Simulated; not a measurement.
**Al(100) / 1 layer LiH / Al(100): current against voltage**

Wanted: I(V), the biased transmission and the potential profile of Al(100) / 1 layer LiH / Al(100).

Program: an electronic-structure code. Level of theory: plane-wave DFT, PBE+D3(BJ), PAW files; relaxation of a short slab with its lowest layers held, in the first sound run; inputs show where later runs differ. Results are calculated unless marked as measured.

## (1) Starting point

The cell holds 10 atoms: 8 Al, 1 H and 1 Li. Its edges and angles: a = 2.862 Å, b = 2.862 Å, c = 31.106 Å, α = 90.0°, β = 90.0°, γ = 90.0°. It derives from LiH and Al. Vacuum lies along c.

## (2) Relaxation of a short slab

The distances at the junction aren't known in advance. A short slab of four layers a side finds them cheaply; its lowest layers are held. D3(BJ) dispersion is added in case the barrier binds weakly; it also acts between the metal's atoms, where it tends to overbind.

a

Contents of input.yaml:

```yaml
crystal:
  lattice:
    - [2.862347037, 0.0, 0.0]
    - [0.0, 2.862347037, 0.0]
    - [0.0, 0.0, 31.106257037]
  atoms:
    - { symbol: Al, position: [0.5, 0.5, 0.1928872379] }
    - { symbol: Al, position: [0.0, 0.0, 0.2579540505] }
    - { symbol: Al, position: [0.5, 0.5, 0.3230208632] }
    - { symbol: Al, position: [0.0, 0.0, 0.3880876759] }
    - { symbol: H, position: [0.0, 0.0, 0.4517781905] }
    - { symbol: Li, position: [0.5, 0.5, 0.4517781905] }
    - { symbol: Al, position: [0.0, 0.0, 0.5154687052] }
    - { symbol: Al, position: [0.5, 0.5, 0.5805355178] }
    - { symbol: Al, position: [0.0, 0.0, 0.6456023305] }
    - { symbol: Al, position: [0.5, 0.5, 0.7106691432] }
kpoints:
  mp_grid: { grid: [9, 9, 1] }
hamiltonian:
  xc: pbe
  dispersion: d3bj
scf:
  occupations: { method: fermi_dirac, width: 0.1 }
relax:
  f_tol: 0.03
  max_steps: 80
  constraints: [{ sites: [0, 1] }]
output:
  write_potential: true
  write_density: true
  volumetric_format: npy
```

Command:

```
$ dft run input.yaml --threads 8 --pin off --max-ram 14336MiB --backend cpu --events-out ev --progress --plain --runs-dir out
```

Numbers of over 12 decimals in the logs are rounded to 6 here.

Output:

```text
Warning: crystal.symmetry: narrowed to the stabiliser of the relax constraints — unitary ops 16 → 8; lowered at sites 0, 1, 8, 9 (the operations that carried what is held of a site onto what its image site leaves free; the constrained walk keeps no symmetry that its constraints do not admit)
Engine: dft, aarch64-unknown-linux-gnu
Pseudopotentials: kind: paw
Pseudopotential: Al, paw, valence charge 3, recommended cutoff 420 eV (normal), Al.paw
Pseudopotential: H, paw, valence charge 1, recommended cutoff 420 eV (normal), H.paw
Pseudopotential: Li, paw, valence charge 3, recommended cutoff 420 eV (normal), Li.paw
Functional definition: PBE
  parameter kappa = 0.804
  parameter beta = 0.066725
  exchange = pbe_x(kappa = kappa, mu = beta*pi^2/3)
  correlation = pbe_c(beta = beta)
Crystal: 10 atoms, lattice volume = 254.855 Å³
Basis set: ecut = 420 eV, 4979 PW (Γ), exchange–correlation on 40×40×432 points (8 copies of the dense FFT grid, shifted against one another)
Bands: 24, of which v1, the nominal top of the filled ones, is band 14 counted from 1 (13 counted from 0)
Symmetry: 8 space group operations
k-points: 15 of 81
Non-local potential: Al, projectors of the file, l = 0: 2, l = 1: 2, l = 2: 1
Non-local potential: H, projectors of the file, l = 0: 2, l = 1: 1
Non-local potential: Li, projectors of the file, l = 0: 3, l = 1: 2, l = 2: 1
PAW form: soft (Blöchl's): semilocal exchange-correlation on the pseudo side does not see the compensation charge
PAW one-centre angular grid: Al, 110 points (default); XC on 64 Gauss nodes
PAW one-centre angular grid: H, 110 points (default); XC on 64 Gauss nodes
PAW one-centre angular grid: Li, 110 points (default); XC on 64 Gauss nodes
Initial density: superposition of atomic densities (neutral atoms: chi_scale 0, normalization atom), corrected by the library's trained network
Initial wavefunctions: pseudopotential atomic-orbital guess
Functional: x = pbe(κ = 0.804, μ = 0.219515), c = pbe(β = 0.066725)
SCF iter   1: F=—  HF=-4522.153182 eV  |F-HF|=—  |Δ(HF+E_count)|=         —  Δρ=2.26e-3  dr2=7.48e-1  ethr=1.77e-3  ⟨swp⟩=9.7  Hψ=2539  notcnv=0  defer=2
preconditioner: auto → LDOS  [metal: Δε(μ)=0.017 eV  Ē_g=6.881 eV  σ=0.100 eV  W_gap=0.04  n_scr=18 (ndim 8)  ℏωp=11.9 eV  f_vac=0.337  D(μ)=5.07/eV (n_scr^D=18)  β→1.0]
SCF iter   2: F=—  HF=-4522.135590 eV  |F-HF|=—  |Δ(HF+E_count)|=   1.76e-2  Δρ=6.93e-4  dr2=1.05e-2  ethr=1.77e-3  ⟨swp⟩=1.3  Hψ=490  notcnv=0  defer=8
SCF iter   3: F=—  HF=-4522.135849 eV  |F-HF|=—  |Δ(HF+E_count)|=   2.58e-4  Δρ=1.66e-4  dr2=1.30e-3  ethr=3.76e-5  ⟨swp⟩=1.4  Hψ=386  notcnv=0  defer=10
iter 4 did not close the SCF: its close was put off for the readings that it lacked (scf_convergence_deferred on its scf_iter line)
SCF iter   4: F=-4522.135832 eV  HF=-4522.135833 eV  |F-HF|=1.55e-6  |Δ(HF+E_count)|=   1.53e-5  Δρ=4.09e-5  dr2=6.96e-6  ethr=4.63e-6  ⟨swp⟩=1.9  Hψ=478  notcnv=0  defer=11
iter 5 did not close the SCF: its close was put off for the readings that it lacked (scf_convergence_deferred on its scf_iter line)
SCF iter   5: F=-4522.135836 eV  HF=-4522.135836 eV  |F-HF|=7.99e-8  |Δ(HF+E_count)|=   2.33e-6  Δρ=9.75e-6  dr2=4.40e-7  ethr=2.49e-8  ⟨swp⟩=3.1  Hψ=679  notcnv=0  defer=11
SCF iter   6: F=-4522.135836 eV  HF=-4522.135836 eV  |F-HF|=4.25e-9  |Δ(HF+E_count)|=   2.41e-7  Δρ=2.30e-6  dr2=4.13e-8  ethr=1.57e-9  ⟨swp⟩=8.5  Hψ=2525  notcnv=0
SCF 1 converged in 6 iterations: F = -4522.135836 eV  dr2 = 4.13e-8
  greatest PAW one-centre occupation: 1.000 electrons in one spin orbital (limit 2), on the Li atom at site 5 (counted from 0), in its partial waves of l = 0
relax step   1: F+E_penalty+E_count = -4522.13583589 eV  Δ(F+E_penalty+E_count) = +0.000e0 eV  max|allowed force component| = 3.636e-1 eV/Å  Δτ_max = 0.0000 Å  (6 SCF iters, dr2 threshold 2.25e-5 eV, accepted)
Initial density: handed on by an earlier stage of this run
Initial wavefunctions: those handed on with the density
iter 1 solved again at ethr=1.15e-3 eV; its pass at ethr=3.10e-3 eV (dr2=3.23e-1 eV) is discarded
SCF iter   1: F=—  HF=-4522.187910 eV  |F-HF|=—  |Δ(HF+E_count)|=         —  Δρ=2.64e-3  dr2=2.61e-1  ethr=1.15e-3  ⟨swp⟩=1.0  Hψ=1668  notcnv=0  defer=17
preconditioner: auto → LDOS  [metal: Δε(μ)=0.007 eV  Ē_g=6.871 eV  σ=0.100 eV  W_gap=0.02  n_scr=18 (ndim 8)  ℏωp=11.9 eV  f_vac=0.332  D(μ)=4.70/eV (n_scr^D=18)  β→1.0]
SCF iter   2: F=—  HF=-4522.171096 eV  |F-HF|=—  |Δ(HF+E_count)|=   1.68e-2  Δρ=9.89e-4  dr2=1.13e-2  ethr=9.32e-4  ⟨swp⟩=1.6  Hψ=387  notcnv=0  defer=17
SCF iter   3: F=—  HF=-4522.169894 eV  |F-HF|=—  |Δ(HF+E_count)|=   1.20e-3  Δρ=3.10e-4  dr2=1.55e-3  ethr=4.02e-5  ⟨swp⟩=2.1  Hψ=543  notcnv=0  defer=17
SCF iter   4: F=—  HF=-4522.170160 eV  |F-HF|=—  |Δ(HF+E_count)|=   2.66e-4  Δρ=3.78e-5  dr2=1.45e-5  ethr=5.52e-6  ⟨swp⟩=1.7  Hψ=401  notcnv=0  defer=18
SCF iter   5: F=-4522.170168 eV  HF=-4522.170169 eV  |F-HF|=7.05e-7  |Δ(HF+E_count)|=   8.69e-6  Δρ=1.34e-5  dr2=1.28e-6  ethr=2.95e-8  ⟨swp⟩=12.3  Hψ=3161  notcnv=0
SCF 2 converged in 5 iterations: F = -4522.170168 eV  dr2 = 1.28e-6
relax step   2: F+E_penalty+E_count = -4522.17016843 eV  Δ(F+E_penalty+E_count) = -3.433e-2 eV  max|allowed force component| = 4.780e-2 eV/Å  Δτ_max = 0.1177 Å  (5 SCF iters, dr2 threshold 8.26e-6 eV, accepted)
iter 1 solved again at ethr=1.95e-4 eV; its pass at ethr=3.10e-3 eV (dr2=5.46e-2 eV) is discarded
SCF iter   1: F=—  HF=-4522.174874 eV  |F-HF|=—  |Δ(HF+E_count)|=         —  Δρ=1.18e-3  dr2=5.66e-2  ethr=1.95e-4  ⟨swp⟩=1.2  Hψ=1436  notcnv=0  defer=18
preconditioner: auto → LDOS  [metal: Δε(μ)=0.041 eV  Ē_g=6.862 eV  σ=0.100 eV  W_gap=0.10  n_scr=18 (ndim 8)  ℏωp=11.9 eV  f_vac=0.330  D(μ)=4.71/eV (n_scr^D=18)  β→1.0]
SCF iter   2: F=—  HF=-4522.172646 eV  |F-HF|=—  |Δ(HF+E_count)|=   2.23e-3  Δρ=2.57e-4  dr2=2.19e-3  ethr=1.95e-4  ⟨swp⟩=1.5  Hψ=377  notcnv=0  defer=18
SCF iter   3: F=—  HF=-4522.172307 eV  |F-HF|=—  |Δ(HF+E_count)|=   3.39e-4  Δρ=9.53e-5  dr2=1.31e-4  ethr=7.83e-6  ⟨swp⟩=1.9  Hψ=529  notcnv=0  defer=18
SCF iter   4: F=—  HF=-4522.172301 eV  |F-HF|=—  |Δ(HF+E_count)|=   6.00e-6  Δρ=1.31e-5  dr2=1.24e-6  ethr=4.68e-7  ⟨swp⟩=1.2  Hψ=371  notcnv=0  defer=18
SCF iter   5: F=—  HF=-4522.172597 eV  |F-HF|=—  |Δ(HF+E_count)|=   2.95e-4  Δρ=6.04e-6  dr2=2.64e-7  ethr=3.57e-10  ⟨swp⟩=11.3  Hψ=2745  notcnv=0
SCF iter   6: F=-4522.172597 eV  HF=-4522.172597 eV  |F-HF|=5.56e-9  |Δ(HF+E_count)|=   1.35e-8  Δρ=1.23e-6  dr2=1.42e-8  ethr=3.57e-10  ⟨swp⟩=10.0  Hψ=2242  notcnv=0
SCF 3 converged in 6 iterations: F = -4522.172597 eV  dr2 = 1.42e-8
relax step   3: F+E_penalty+E_count = -4522.17259654 eV  Δ(F+E_penalty+E_count) = -2.428e-3 eV  max|allowed force component| = 1.108e-2 eV/Å  Δτ_max = 0.0560 Å  (6 SCF iters, accepted)
[...]
relax step   4: F+E_penalty+E_count = -4522.17311630 eV  Δ(F+E_penalty+E_count) = -5.198e-4 eV  max|allowed force component| = 1.614e-2 eV/Å  Δτ_max = 0.0359 Å  (5 SCF iters, accepted)
[...]
relax step   5: F+E_penalty+E_count = -4522.17388893 eV  Δ(F+E_penalty+E_count) = -7.726e-4 eV  max|allowed force component| = 1.887e-2 eV/Å  Δτ_max = 0.0900 Å  (7 SCF iters, accepted)
SCF iter   1: F=—  HF=-4522.174543 eV  |F-HF|=—  |Δ(HF+E_count)|=         —  Δρ=6.35e-4  dr2=8.78e-3  ethr=2.89e-4  ⟨swp⟩=2.3  Hψ=914  notcnv=0  defer=16
preconditioner: auto → LDOS  [metal: Δε(μ)=0.115 eV  Ē_g=6.833 eV  σ=0.100 eV  W_gap=0.28  n_scr=18 (ndim 8)  ℏωp=11.9 eV  f_vac=0.325  D(μ)=4.58/eV (n_scr^D=16)  β→1.0]
SCF iter   2: F=—  HF=-4522.173883 eV  |F-HF|=—  |Δ(HF+E_count)|=   6.59e-4  Δρ=1.64e-4  dr2=1.25e-3  ethr=3.14e-5  ⟨swp⟩=1.6  Hψ=517  notcnv=0  defer=16
SCF iter   3: F=—  HF=-4522.173793 eV  |F-HF|=—  |Δ(HF+E_count)|=   9.04e-5  Δρ=5.18e-5  dr2=3.42e-5  ethr=4.46e-6  ⟨swp⟩=1.9  Hψ=493  notcnv=0  defer=16
SCF iter   4: F=—  HF=-4522.174202 eV  |F-HF|=—  |Δ(HF+E_count)|=   4.09e-4  Δρ=1.77e-5  dr2=5.27e-6  ethr=1.22e-7  ⟨swp⟩=1.7  Hψ=464  notcnv=0  defer=16
SCF iter   5: F=—  HF=-4522.174202 eV  |F-HF|=—  |Δ(HF+E_count)|=   5.86e-8  Δρ=3.84e-6  dr2=3.60e-7  ethr=1.88e-8  ⟨swp⟩=1.9  Hψ=427  notcnv=0  defer=16
SCF iter   6: F=-4522.174202 eV  HF=-4522.174202 eV  |F-HF|=3.79e-9  |Δ(HF+E_count)|=   3.55e-8  Δρ=6.21e-7  dr2=6.54e-9  ethr=3.57e-10  ⟨swp⟩=10.1  Hψ=2260  notcnv=0
SCF 6 converged in 6 iterations: F = -4522.174202 eV  dr2 = 6.54e-9
relax step   6: F+E_penalty+E_count = -4522.17420244 eV  Δ(F+E_penalty+E_count) = -3.135e-4 eV  max|allowed force component| = 2.870e-2 eV/Å  Δτ_max = 0.0365 Å  (6 SCF iters, accepted)
NSCF: frozen V_eff on 15 k-points
the band table was solved once a step of the walk had ended and its energy, with any forces and stress, was formed, with the checks that follow a solve (2700 applications of the Hamiltonian). They found nothing against the state; the energy, forces and stress were not computed again (output.eigenvalues in the input reference)
WARN: The output density's exchange-correlation potential varies sharply where the density is thin. Do not read a vacuum level from v_tot or v_xc, or from such a field of the output density. On a cell that repeats whose density bears no net charge and no dipole along the vacuum's axis use v_es (v_loc + v_h of the components); under efield.dipole_correction with no amplitude use v_es + v_field, which holds any externa [...]
SCF converged after 6 iterations
Free energy (F): -4522.174202 eV
Harris-Foulkes:  -4522.174202 eV  (|F-HF|=3.79e-9)
Internal energy: -4522.026973 eV  (E = F + TS)
E sigma→0 (E₀):  -4522.100588 eV
Entropy (-TS):   -0.147229 eV (-14.723 meV/atom)
Fermi energy:    2.541629 eV
--- Per-component energies (eV) ---
  E_band       = -131.635010
  E_kinetic    = 210.932085
  E_local      = -7840.207675  (includes V_loc(G=0)·N_el)
  E_nonlocal   = 51.555804
  E_hartree    = 3870.342195
  E_xc         = -333.906441
  E_vxc        = -252.200112  (∫ρ·V_xc dr)
  E_paw        = -3759.924252  (= ΣΔE_a)
  E_vpaw       = -42.402285  (= ΣTr[D̂ρ^β])
  E_aug_tail   = -0.001070  (compensation charges beyond the density's cutoff)
  E_ewald      = 3281.757377
  E_disp       = -2.574995  (pairwise vdW)
  E_smearing   = -0.147229  (= −TS)
  E_closure    = -0.000000  (closes the sum)
  Σ components = -4522.174202   (vs F -4522.174202, Δ=0.00e0)
--- Forces (eV/Å), atoms counted from 1 ---
  atom   1  Al    -0.00000000     0.00000000    -0.04157879
  atom   2  Al     0.00000000    -0.00000000     0.05120100
  atom   3  Al     0.00000000     0.00000000     0.00046527
  atom   4  Al     0.00000000     0.00000000     0.01137669
  atom   5  H     -0.00000000    -0.00000000    -0.02869968
  atom   6  Li     0.00000000     0.00000000     0.00463679
  atom   7  Al     0.00000000     0.00000000     0.00996509
  atom   8  Al    -0.00000000    -0.00000000    -0.01311624
  atom   9  Al     0.00000000     0.00000000     0.01225430
  atom  10  Al    -0.00000000    -0.00000000    -0.00649983
  max |Σ_I F_I| component: 4.60e-6 eV/Å
--- Band table (eV; the first three rows and the last of 15) ---
  k-point 0: bands = [... 10 lower, 0.3939, 2.0685, 4.1517, 5.2634, 6.5524, 6.7598, 8.0459, 8.1728, ... 6 higher]
  k-point 1: bands = [... 10 lower, 0.6005, 2.2270, 4.3377, 5.3588, 5.4343, 5.4472, 6.5216, 6.5819, ... 6 higher]
  k-point 2: bands = [... 10 lower, 1.2173, 2.2644, 2.3947, 2.7879, 3.6019, 3.6473, 4.9879, 5.3679, ... 6 higher]
  k-point 14: bands = [... 10 lower, 1.4920, 1.5255, 1.9787, 2.0475, 2.6983, 2.7982, 2.8278, 2.9640, ... 6 higher]
--- Relaxed structure (6 steps of the walk, 6 accepted, 0 SCFs on fresh bases) ---
  F+E_penalty+E_count = -4522.17420244 eV   max|allowed force component| = 2.870e-2 eV/Å
  atoms:
    - { symbol: Al, position: [0.5, 0.5, 0.192887] }
    - { symbol: Al, position: [0.0, 0.0, 0.25795405052] }
    - { symbol: Al, position: [0.5, 0.5, 0.323422] }
    - { symbol: Al, position: [-9.064901463129603e-19, 0.0, 0.387658] }
    - { symbol: H, position: [5.732493746038381e-18, 0.0, 0.454493] }
    - { symbol: Li, position: [0.5, 0.5, 0.455760] }
    - { symbol: Al, position: [1.774243325869875e-17, 0.0, 0.523872] }
    - { symbol: Al, position: [0.5, 0.5, 0.588605] }
    - { symbol: Al, position: [1.8327462443702166e-17, 0.0, 0.654283] }
    - { symbol: Al, position: [0.5, 0.5, 0.720064] }
```

Elapsed: 7.1 s, on 8 threads of Arm Neoverse V1, shared host; peak memory 0.65 GiB.

Relaxation path:

| step | energy less that of the first step (eV) | largest force component (eV/Å) |
| --- | --- | --- |
| 1 | 0.0000 | 0.3636 |
| 2 | -0.0343 | 0.0478 |
| 3 | -0.0368 | 0.0111 |
| 4 | -0.0373 | 0.0161 |
| 5 | -0.0381 | 0.0189 |
| 6 | -0.0384 | 0.0287 |

The atoms that moved most (Å):

| atom | dx | dy | dz | length |
| --- | --- | --- | --- | --- |
| Al10 | 0.000 | 0.000 | 0.292 | 0.292 |
| Al9 | 0.000 | 0.000 | 0.270 | 0.270 |
| Al7 | 0.000 | 0.000 | 0.261 | 0.261 |
| Al8 | 0.000 | 0.000 | 0.251 | 0.251 |
| Li6 | 0.000 | 0.000 | 0.124 | 0.124 |
| H5 | 0.000 | 0.000 | 0.084 | 0.084 |
| Al4 | 0.000 | 0.000 | -0.013 | 0.013 |
| Al3 | 0.000 | 0.000 | 0.012 | 0.012 |

Final coordinates:

```cif
data_structure
_symmetry_space_group_name_H-M 'P 1'
_symmetry_Int_Tables_number 1
_cell_length_a 2.8623
_cell_length_b 2.8623
_cell_length_c 31.1063
_cell_angle_alpha 90.000
_cell_angle_beta 90.000
_cell_angle_gamma 90.000
_cell_volume 254.85
loop_
_atom_site_label
_atom_site_type_symbol
_atom_site_fract_x
_atom_site_fract_y
_atom_site_fract_z
_atom_site_occupancy
Al1 Al 0.50000 0.50000 0.19289 1
Al2 Al 0.00000 0.00000 0.25795 1
Al3 Al 0.50000 0.50000 0.32342 1
Al4 Al 0.00000 0.00000 0.38766 1
H5 H 0.00000 0.00000 0.45449 1
Li6 Li 0.50000 0.50000 0.45576 1
Al7 Al 0.00000 0.00000 0.52387 1
Al8 Al 0.50000 0.50000 0.58860 1
Al9 Al 0.00000 0.00000 0.65428 1
Al10 Al 0.50000 0.50000 0.72006 1
```

Numbers from this step:

```
free energy             : -4522.1742 eV
energy at zero smearing : -4522.1006 eV
Fermi energy            : 2.542 eV
```

The largest force component on a free atom ends at 0.029 eV/Å, under the tolerance of 0.03, after 6 steps.

(Continued in part 2 of 2.)

[Logs are printed without paths, hosts, clocks, repeated set-up lines and the standing remarks that a program may print on its own settings, such as how far it seeks lower states.]

[Hosts, paths, dates, database ids (printed as entryN), source tags and the programs' standing remarks are cut or masked in the printed files.]
